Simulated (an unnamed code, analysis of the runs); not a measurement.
# Scatterers in a linear Au chain, part 5 of 5

Aim: how strongly do single defects scatter electrons in this chain?

unnamed code; DFT LDA, plane waves, PAW; relaxation of a chain's period (the session's first sound run).

So far, conductance of the junction (G₀): step 5 (the open system, 14 atoms, defect Li placed at the side, bridge site) 0.947; step 8 (the open system, 13 atoms, defect two Au replaced by K, 2 periods apart) 0.00902.

## 11. The open system, 13 atoms, defect one Au replaced by Zn

This step: DFT LDA, plane waves, PAW; transmission of a junction in a chain (unnamed code).

The transmission is computed for this geometry in the same way.

The input, input.yaml:

```yaml
crystal:
  lattice:
    - [7.5, 0.0, 0.0]
    - [0.0, 7.5, 0.0]
    - [0.0, 0.0, 32.1174011946]
  atoms:
    - { symbol: Au, position: [0.5, 0.5, 1.0e-10] }
    - { symbol: Au, position: [0.5, 0.5, 0.0775266321] }
    - { symbol: Au, position: [0.5, 0.5, 0.1550532641] }
    - { symbol: Au, position: [0.5, 0.5, 0.2325798956] }
    - { symbol: Au, position: [0.5, 0.5, 0.310398111] }
    - { symbol: Au, position: [0.5, 0.5, 0.3888591302] }
    - { symbol: Zn, position: [0.5, 0.5, 0.4612142362] }
    - { symbol: Au, position: [0.5, 0.5, 0.5335686439] }
    - { symbol: Au, position: [0.5, 0.5, 0.6120228616] }
    - { symbol: Au, position: [0.5, 0.5, 0.6898358888] }
    - { symbol: Au, position: [0.5, 0.5, 0.7674201041] }
    - { symbol: Au, position: [0.5, 0.5, 0.8449467361] }
    - { symbol: Au, position: [0.5, 0.5, 0.9224733681] }
kpoints:
  mp_grid: { grid: [1, 1, 4] }
scf:
  occupations: { method: fermi_dirac, width: 0.05 }
hamiltonian:
  xc: lda
output:
  transmission:
    e_range: [-2, 2]
    de: 0.035
    kmesh: [1, 1]
    reduced_basis: true
    leads: [[12, 0]]
  dos: { projected: true, e_range: [-4, 3] }
  write_potential: true
  write_density: true
  volumetric_format: npy
```

The run is started by

```
dft run input.yaml --threads 4 --pin off --max-ram 8192MiB --backend cpu --events-out ev --progress --plain --runs-dir out
```

Numbers of over 12 decimals in the logs are rounded to 6 here.

Output:

```text
[...]
Crystal: 13 atoms, lattice volume = 1806.604 Å³
Basis set: ecut = 420 eV, 35427 PW (Γ)
Bands: 144, of which v1, the nominal top of the filled ones, is band 120 counted from 1 (119 counted from 0)
Symmetry: 8 space group operations
[...]
k-points: 3 of 4 (time reversal used)
[...]
SCF iter   1: F=—  HF=-157599.118184 eV  |F-HF|=—  |Δ(HF+E_count)|=         —  Δρ=2.85e-3  dr2=2.00e-1  ethr=1.77e-3  ⟨swp⟩=7.3  Hψ=1852  notcnv=0  defer=4
[...]
SCF iter  15: F=-157599.111305 eV  HF=-157599.111305 eV  |F-HF|=3.06e-8  |Δ(HF+E_count)|=   3.15e-8  Δρ=8.79e-7  dr2=3.75e-8  ethr=4.17e-11  ⟨swp⟩=13.7  Hψ=2257  notcnv=0
SCF 1 converged in 15 iterations: F = -157599.111305 eV  dr2 = 3.75e-8
[...]
transmission: 41 of 246 steps passed
transmission: 82 of 246 steps passed
[...]
transmission: 246 of 246 steps passed
SCF converged after 15 iterations
Free energy (F): -157599.111305 eV
[...]
Internal energy: -157598.932327 eV  (E = F + TS)
E sigma→0 (E₀):  -157599.021816 eV
Entropy (-TS):   -0.178977 eV (-13.767 meV/atom)
Fermi energy:    -3.612149 eV
[...]
--- Band table (eV) ---
  k-point 0: bands = [... 116 lower, -3.8651, -3.8020, -3.6459, -3.6459, -3.4433, -3.4039, -1.7859, -1.6450, ... 20 higher]
  k-point 1: bands = [... 116 lower, -3.8454, -3.8025, -3.6804, -3.6528, -3.6528, -3.0971, -2.2310, -1.1693, ... 20 higher]
  k-point 2: bands = [... 116 lower, -3.8262, -3.8262, -3.7917, -3.6607, -3.6607, -2.7422, -2.6484, -0.6939, ... 20 higher]
--- Transmission ---
  basis      : 497 plane waves across, 41 finite elements along
  points     : 1, standing for a mesh of 1 x 1
[...]
filled         : 31.8 meV over the level at which it is neutral
    channels       : 1.000000e0 a spin
[...]
junction   : crystal 0 to crystal 0, -0.55 to 29.08 Å
    transmission   : 9.886385e-1 a spin
[...]
conductance    : 1.4300e14 S/m² at 300 K (1.4279e14 on every other energy)
[...]
resistance     : 2.9982e-3 Ω µm² beyond half of each lead's own
```

Elapsed: 49 s, on 4 threads of Intel Xeon Platinum 8375C at 2.90GHz (Ice Lake), shared host; peak memory 3 GiB.

Numbers from this step:

| Item | Value |
| --- | --- |
| energy at zero smearing | -157599.0218 eV |
| transmission at the energy nearest the Fermi level, one spin | 0.9886 |
| channels at the energy nearest the Fermi level, one spin | 1 |
| step of the lead's Hamiltonian | 15.9 meV |
| conductance of the junction | 1.038 G₀ |

Transmission, one spin against energy, zero at the Fermi level:

```csv
energy (eV),"transmission, one spin"
-2.000,1.18
-1.895,1.19
-1.790,1.22
-1.685,1.24
-1.615,1.26
-1.545,1.28
-1.510,1.26
-1.405,1.17
-1.300,0.862
-1.195,1.05
-1.090,1.20
-1.055,1.20
-0.985,1.20
-0.915,1.18
-0.810,1.16
-0.705,1.13
-0.600,1.11
-0.495,1.09
-0.390,1.08
-0.285,1.08
-0.215,1.08
-0.110,1.08
-0.040,1.13
-0.005,0.989
0.100,0.989
0.205,0.988
0.310,0.987
0.415,0.984
0.485,0.982
0.590,0.980
0.695,0.977
0.800,0.974
0.905,0.972
1.010,0.970
1.115,0.968
1.185,0.966
1.290,0.965
1.395,0.963
1.500,0.962
1.605,0.961
1.710,0.960
1.815,0.958
1.885,0.958
```

The open channels of the lead, one spin by energy, zero at the Fermi level:

energy (eV), open channels of the lead, one spin and a bar from the least value:
```
    -2.00       3.00 ############
    -1.90       3.00 ############
    -1.79       3.00 ############
    -1.69       5.00 ########################
    -1.58       5.00 ########################
    -1.48       5.00 ########################
    -1.37       6.00 ##############################
    -1.23       6.00 ##############################
    -1.12       6.00 ##############################
    -1.02       6.00 ##############################
    -0.92       4.00 ##################
    -0.81       4.00 ##################
    -0.70       4.00 ##################
    -0.60       4.00 ##################
    -0.49       4.00 ##################
    -0.39       4.00 ##################
    -0.28       4.00 ##################
    -0.18       3.00 ############
    -0.07       3.00 ############
    -0.01       1.00 
     0.07       1.00 
     0.17       1.00 
     0.28       1.00 
     0.38       1.00 
     0.48       1.00 
     0.59       1.00 
     0.69       1.00 
     0.80       1.00 
     0.91       1.00 
     1.01       1.00 
     1.11       1.00 
     1.22       1.00 
     1.36       1.00 
     1.47       1.00 
     1.57       1.00 
     1.68       1.00 
     1.78       1.00 
     1.89       1.00 
     1.99       1.00
```

Projected DOS an atom over height of the atomic layer and energy from the Fermi level. Layers: Au Au Au Au Au Au Zn Au Au Au Au Au Au (hydrogen named only where alone); broadened by a Gaussian of 0.15 eV, since few k-points sample the long cell.

Values in states/eV, 22 rows by 13 columns, each cell a mean:
```
0.2 0.1 0.1 0.2 0.2 0.1 0.1 0.1 0.2 0.2 0.1 0.1 0.2
0.2 0.1 0.2 0.2 0.1 0.1 0.2 0.1 0.1 0.2 0.2 0.1 0.2
0.1 0.2 0.1 0.1 0.2 0.1 0.1 0.1 0.2 0.1 0.1 0.2 0.1
0.2 0.3 0.2 0.2 0.3 0.2 0.1 0.2 0.3 0.2 0.2 0.3 0.2
0.3 0.4 0.2 0.3 0.3 0.2 0.2 0.2 0.3 0.3 0.2 0.4 0.3
1.2 1.2 1.3 1.1 0.9 0.3 0.1 0.3 0.9 1.1 1.3 1.2 1.2
2.1 2.6 3.2 3.1 2.4 0.8 0.2 0.8 2.4 3.1 3.2 2.6 2.1
2.0 1.9 2.3 2.9 2.9 1.2 0.2 1.2 2.9 2.9 2.3 1.9 2.0
2.9 1.7 1.6 2.7 3.5 1.8 0.2 1.8 3.5 2.7 1.6 1.7 2.9
3.7 4.9 4.6 4.9 6.9 3.1 0.2 3.1 6.9 4.9 4.6 4.9 3.7
6.0 6.8 6.6 5.6 7.8 5.0 0.2 5.0 7.8 5.6 6.6 6.8 6.0
6.7 5.7 6.8 6.1 4.9 9.0 0.3 9.0 4.9 6.1 6.8 5.7 6.7
5.4 5.0 4.7 3.9 3.1 7.5 0.3 7.5 3.1 3.9 4.7 5.0 5.4
2.0 2.2 1.3 1.9 0.9 2.5 0.5 2.5 0.9 1.9 1.3 2.2 2.0
1.0 1.1 0.8 1.5 0.5 1.9 0.4 1.9 0.5 1.5 0.8 1.1 1.0
1.2 0.9 1.4 1.0 0.9 2.2 0.3 2.2 0.9 1.0 1.4 0.9 1.2
1.2 1.3 1.5 0.8 1.9 2.3 0.6 2.3 1.9 0.8 1.5 1.3 1.2
1.3 1.5 1.2 1.8 2.6 1.9 0.4 1.9 2.6 1.8 1.2 1.5 1.3
2.0 2.2 2.2 2.7 1.8 1.2 0.4 1.2 1.8 2.7 2.2 2.2 2.0
2.2 2.2 1.5 1.4 0.5 0.6 0.6 0.6 0.5 1.3 1.5 2.1 2.2
0.5 0.4 0.4 0.2 0.1 0.3 0.3 0.3 0.1 0.2 0.4 0.4 0.5
0.5 0.1 0.8 0.3 0.2 0.9 0.9 0.9 0.2 0.3 0.8 0.1 0.5
```
Columns: height of the atomic layer (Å) from 3.2e-9 to 29.6; rows upwards: energy from the Fermi level (eV) from -3.98 to 1.47.

The conductance is 1.04 G₀, with 1 channel a spin open in the lead. The lead's Hamiltonian steps by 15.9 meV, which the program lets pass, though it counts in the error estimate.

## 12. Conductance and thermopower from T(E), 13 atoms

This step: Landauer integrals over the computed T(E), interpolated linearly between its energies (analysis of the runs above).

Numbers from this step:

```yaml
conductance_at_300_k_interpolated_from_t_e: 1.028 G₀
thermopower_at_300_k: 5.995 μV/K
lorenz_number_over_l0: 1.011
```

T(E) held rigid; rough near sharp steps of T(E). Table of conductance at 300 K by shift of the leads' level:

shift of the leads' level (eV), conductance at 300 K (G₀) and a bar from the least value:
```
    -1.65       1.25 #############################
    -1.55       1.26 ##############################
    -1.45       1.21 #########################
    -1.40       1.13 ##################
    -1.30       0.92 
    -1.20       1.02 #########
    -1.10       1.18 #######################
    -1.05       1.20 ########################
    -0.95       1.19 ########################
    -0.85       1.17 ######################
    -0.75       1.15 ####################
    -0.65       1.12 ##################
    -0.60       1.11 #################
    -0.50       1.09 ###############
    -0.40       1.08 ##############
    -0.30       1.08 ##############
    -0.20       1.06 ############
    -0.15       1.06 #############
    -0.05       1.08 ##############
     0.05       1.00 #######
     0.15       0.99 ######
     0.20       0.99 ######
     0.30       0.99 ######
     0.40       0.98 ######
     0.50       0.98 ######
     0.60       0.98 #####
     0.65       0.98 #####
     0.75       0.98 #####
     0.85       0.97 #####
     0.95       0.97 #####
     1.05       0.97 ####
     1.10       0.97 ####
     1.20       0.97 ####
     1.30       0.96 ####
     1.40       0.96 ####
     1.45       0.96 ####
     1.55       0.96 ####
     1.65       0.96 ####
```

T(E) held rigid; rough near sharp steps of T(E). Thermopower at 300 K against shift of the leads' level:

```csv
shift of the leads' level (eV),thermopower at 300 K (μV/K)
-1.6,-0.887
-1.4,12.7
-1.2,-15.3
-1.0,0.542
-0.8,1.47
-0.6,1.31
-0.4,0.541
-0.2,1.14
0.0,5.99
0.2,0.121
0.4,0.178
0.6,0.194
0.8,0.180
1.0,0.153
1.2,0.125
1.4,0.102
1.6,0.0871
```

The two levels move by half the bias each and T(E) is held rigid. The current from the zero-bias T(E) by bias:

```csv
bias (V),current from the zero-bias T(E) (μA)
0.000,0
0.100,7.99
0.200,16.0
0.300,24.0
0.400,32.0
0.500,39.9
0.600,47.9
0.700,55.9
0.800,63.9
0.900,72.0
1.000,80.0
1.100,88.0
1.200,96.1
1.300,104
1.400,112
1.500,121
1.600,129
1.700,137
1.800,145
1.900,154
2.000,162
```

The thermopower is 5.99 μV/K. The Lorenz ratio is 1.01, where the Wiedemann-Franz law gives 1. Moving the level by up to 0.1 eV either way gives -1.1 to 6.0 μV/K.

## 13. A repeat with changed settings

This step: DFT LDA, plane waves, PAW; transmission of a junction in a chain; changed: output.transmission.e_range = [-0.02, 0.02], output.transmission.de = 0.01, scf.max_iter = 50 (unnamed code).

System of this step: linear Au chain, Li placed at the side, bridge site. The cell holds 14 atoms: 13 Au and 1 Li. Its edges and angles: a = 7.500 Å, b = 7.500 Å, c = 32.369 Å, α = 90.0°, β = 90.0°, γ = 90.0°. Regions: held atoms, 7 atoms (7 Au); free atoms, 7 atoms (6 Au and 1 Li). Vacuum lies along a and b. The structure's axis is c.

The input of the transmission run (Li placed at the side, bridge site) is made doubtful on purpose. The ELF is not written this time.

The input, input.yaml:

```yaml
crystal:
  lattice:
    - [7.5, 0.0, 0.0]
    - [0.0, 7.5, 0.0]
    - [0.0, 0.0, 32.3694011946]
  atoms:
    - { symbol: Au, position: [0.5, 0.5, 0.0] }
    - { symbol: Au, position: [0.5, 0.5, 0.076923077] }
    - { symbol: Au, position: [0.5, 0.5, 0.153846154] }
    - { symbol: Au, position: [0.5, 0.5, 0.230769231] }
    - { symbol: Au, position: [0.5, 0.3875559744, 0.3054599027] }
    - { symbol: Au, position: [0.5, 0.4830258774, 0.3813120336] }
    - { symbol: Au, position: [0.5, 0.4079366909, 0.459113842] }
    - { symbol: Au, position: [0.5, 0.4080356029, 0.5407721723] }
    - { symbol: Au, position: [0.5, 0.4823430539, 0.6186067224] }
    - { symbol: Au, position: [0.5, 0.38794029, 0.6945189426] }
    - { symbol: Au, position: [0.5, 0.5, 0.769230769] }
    - { symbol: Au, position: [0.5, 0.5, 0.846153846] }
    - { symbol: Au, position: [0.5, 0.5, 0.923076923] }
    - { symbol: Li, position: [0.5, 0.6808526686, 0.4999258489] }
kpoints:
  mp_grid: { grid: [1, 1, 4] }
scf:
  occupations: { method: fermi_dirac, width: 0.05 }
  max_iter: 50
hamiltonian:
  xc: lda
output:
  transmission:
    e_range: [-0.02, 0.02]
    de: 0.01
    kmesh: [1, 1]
    reduced_basis: true
    leads: [[12, 0]]
  dos: { projected: true, e_range: [-4, 3] }
  write_potential: true
  write_density: true
  volumetric_format: npy
```

Output:

```text
[...]
Crystal: 14 atoms, lattice volume = 1820.779 Å³
Basis set: ecut = 420 eV, 35573 PW (Γ)
Bands: 150, of which v1, the nominal top of the filled ones, is band 125 counted from 1 (124 counted from 0)
Symmetry: 2 space group operations
[...]
k-points: 3 of 4 (time reversal used)
[...]
SCF iter   1: F=—  HF=-167420.346557 eV  |F-HF|=—  |Δ(HF+E_count)|=         —  Δρ=3.81e-3  dr2=1.31e0  ethr=1.77e-3  ⟨swp⟩=8.7  Hψ=2056  notcnv=0  defer=17
[...]
SCF iter  15: F=-167420.297957 eV  HF=-167420.297957 eV  |F-HF|=8.57e-8  |Δ(HF+E_count)|=   1.47e-8  Δρ=1.62e-6  dr2=9.95e-8  ethr=4.00e-11  ⟨swp⟩=12.3  Hψ=1960  notcnv=0
SCF 1 converged in 15 iterations: F = -167420.297957 eV  dr2 = 9.95e-8
[...]
transmission: 41 of 246 steps passed
transmission: 82 of 246 steps passed
[...]
transmission: 246 of 246 steps passed
SCF converged after 15 iterations
Free energy (F): -167420.297957 eV
[...]
Internal energy: -167420.149835 eV  (E = F + TS)
E sigma→0 (E₀):  -167420.223896 eV
Entropy (-TS):   -0.148123 eV (-10.580 meV/atom)
Fermi energy:    -3.243213 eV
[...]
--- Band table (eV) ---
  k-point 0: bands = [... 121 lower, -3.5886, -3.4370, -3.3277, -3.2970, -2.9381, -2.8981, -1.4481, -1.0520, ... 21 higher]
  k-point 1: bands = [... 121 lower, -3.5702, -3.4372, -3.3286, -3.2998, -3.2143, -2.5633, -1.7449, -0.7712, ... 21 higher]
  k-point 2: bands = [... 121 lower, -3.4820, -3.4607, -3.3987, -3.3295, -3.3028, -2.1951, -2.1333, -0.5251, ... 21 higher]
--- Transmission ---
  basis      : 497 plane waves across, 41 finite elements along
  points     : 1, standing for a mesh of 1 x 1
[...]
channels       : 3.000000e0 a spin
    conductance    : none, the energies end too early or step too widely for 300 K: set another output.transmission.e_range or a lower de, or, where they end at an eighth of basis.ecutwfc, a higher one
  junction   : crystal 0 to crystal 0, 0.55 to 30.43 Å
    transmission   : 9.352783e-1 a spin
[...]
```

Run time: 25 s. Hardware: 4 threads; peak memory 3.1 GiB; 91 s of CPU time.

Residual by cycle:

cycle, log10 residual and a bar from the least value:
```
        1        0.1 ##############################
        2       -0.7 ###########################
        4       -2.0 #####################
        5       -2.7 ##################
        6       -3.1 ################
        7       -3.4 ###############
        9       -4.2 ############
       10       -5.0 #########
       11       -5.7 #####
       12       -6.3 ###
       14       -6.7 #
       15       -7.0
```

The run finished. A setting was moved off its sound value on purpose, so it serves as a test and not as the result.

The fault put into the input: a range too narrow for a conductance (output.transmission.e_range = [-0.02, 0.02] and output.transmission.de = 0.01).

## 14. Summary of results

```yaml
conductance_of_the_perfect_wire: 2.21 G₀
conductance_li_placed_at_the_side_bridge_site: 0.947 G₀
thermopower_li_placed_at_the_side_bridge_site: -3.41 μV/K
conductance_two_au_replaced_by_k_2_periods_apart: 0.00902 G₀
thermopower_two_au_replaced_by_k_2_periods_apart: 12.4 μV/K
conductance_one_au_replaced_by_zn: 1.04 G₀
thermopower_one_au_replaced_by_zn: 5.99 μV/K
```

What this shows: Summed over the computed window, 53 % of the lead's open channels pass the defect; the conductance at 300 K is 0.947 G₀. With Li placed at the side, bridge site, 39 % of the conductance of that run's own lead (2.46 G₀) is left, but 43 % of the perfect wire's own run (2.21 G₀): the two leads differ, so the share is not well defined. With two Au replaced by K, 2 periods apart, 0 % of the conductance of that run's own lead (2.18 G₀) is left, so it blocks most of the current. With one Au replaced by Zn, 57 % of the conductance of that run's own lead (1.82 G₀) is left, but 47 % of the perfect wire's own run (2.21 G₀): the two leads differ, so the share is not well defined. Transport is coherent and elastic here: the atoms are frozen, so scattering by vibrations plays no part. In 1 junction run the lead taken from the cell conducts 1.82 G₀ against 2.21 G₀ for the perfect chain's own run, a sign of another magnetic state or a shifted level there. With Li placed at the side, bridge site several atoms of the wire itself moved far in the relaxation, so the changed stretch between the held leads may scatter as well as the defect. Adsorbates are named by the site where they were placed; the distances after each relaxation show where they ended. The free region is short: held atoms still bear up to 0.8 eV/Å after a relaxation. Spin-orbit coupling is left out, which matters for the bands of heavy atoms. In 1 run the program finds the step of the lead's Hamiltonian too large, so longer leads may change the transmission. One term of the program's error estimate for a conductance, of a junction or of the perfect wire, reaches 20 % in this session. The adsorbed Li moved by 0.9 Å in the relaxation, so the site named is where it was put. A cell with an odd number of electrons ran without spin; a level of the scatterer near the Fermi level could split if spin were allowed. Conductances of a perfect chain off the multiples of half a G0 come from band edges within the thermal window; the square box also splits pairs of bands that an isolated chain keeps degenerate, which moves such edges. The lead's cell of one atom keeps the chain straight and evenly spaced; a zigzag or dimerised form may lie lower.

[Logs are printed without paths, hosts, clocks, repeated set-up lines and the standing remarks that a program may print on its own settings, such as how far it seeks lower states.]

[Hosts, paths, dates, database ids (printed as entryN), source tags and the programs' standing remarks are cut or masked in the printed files.]
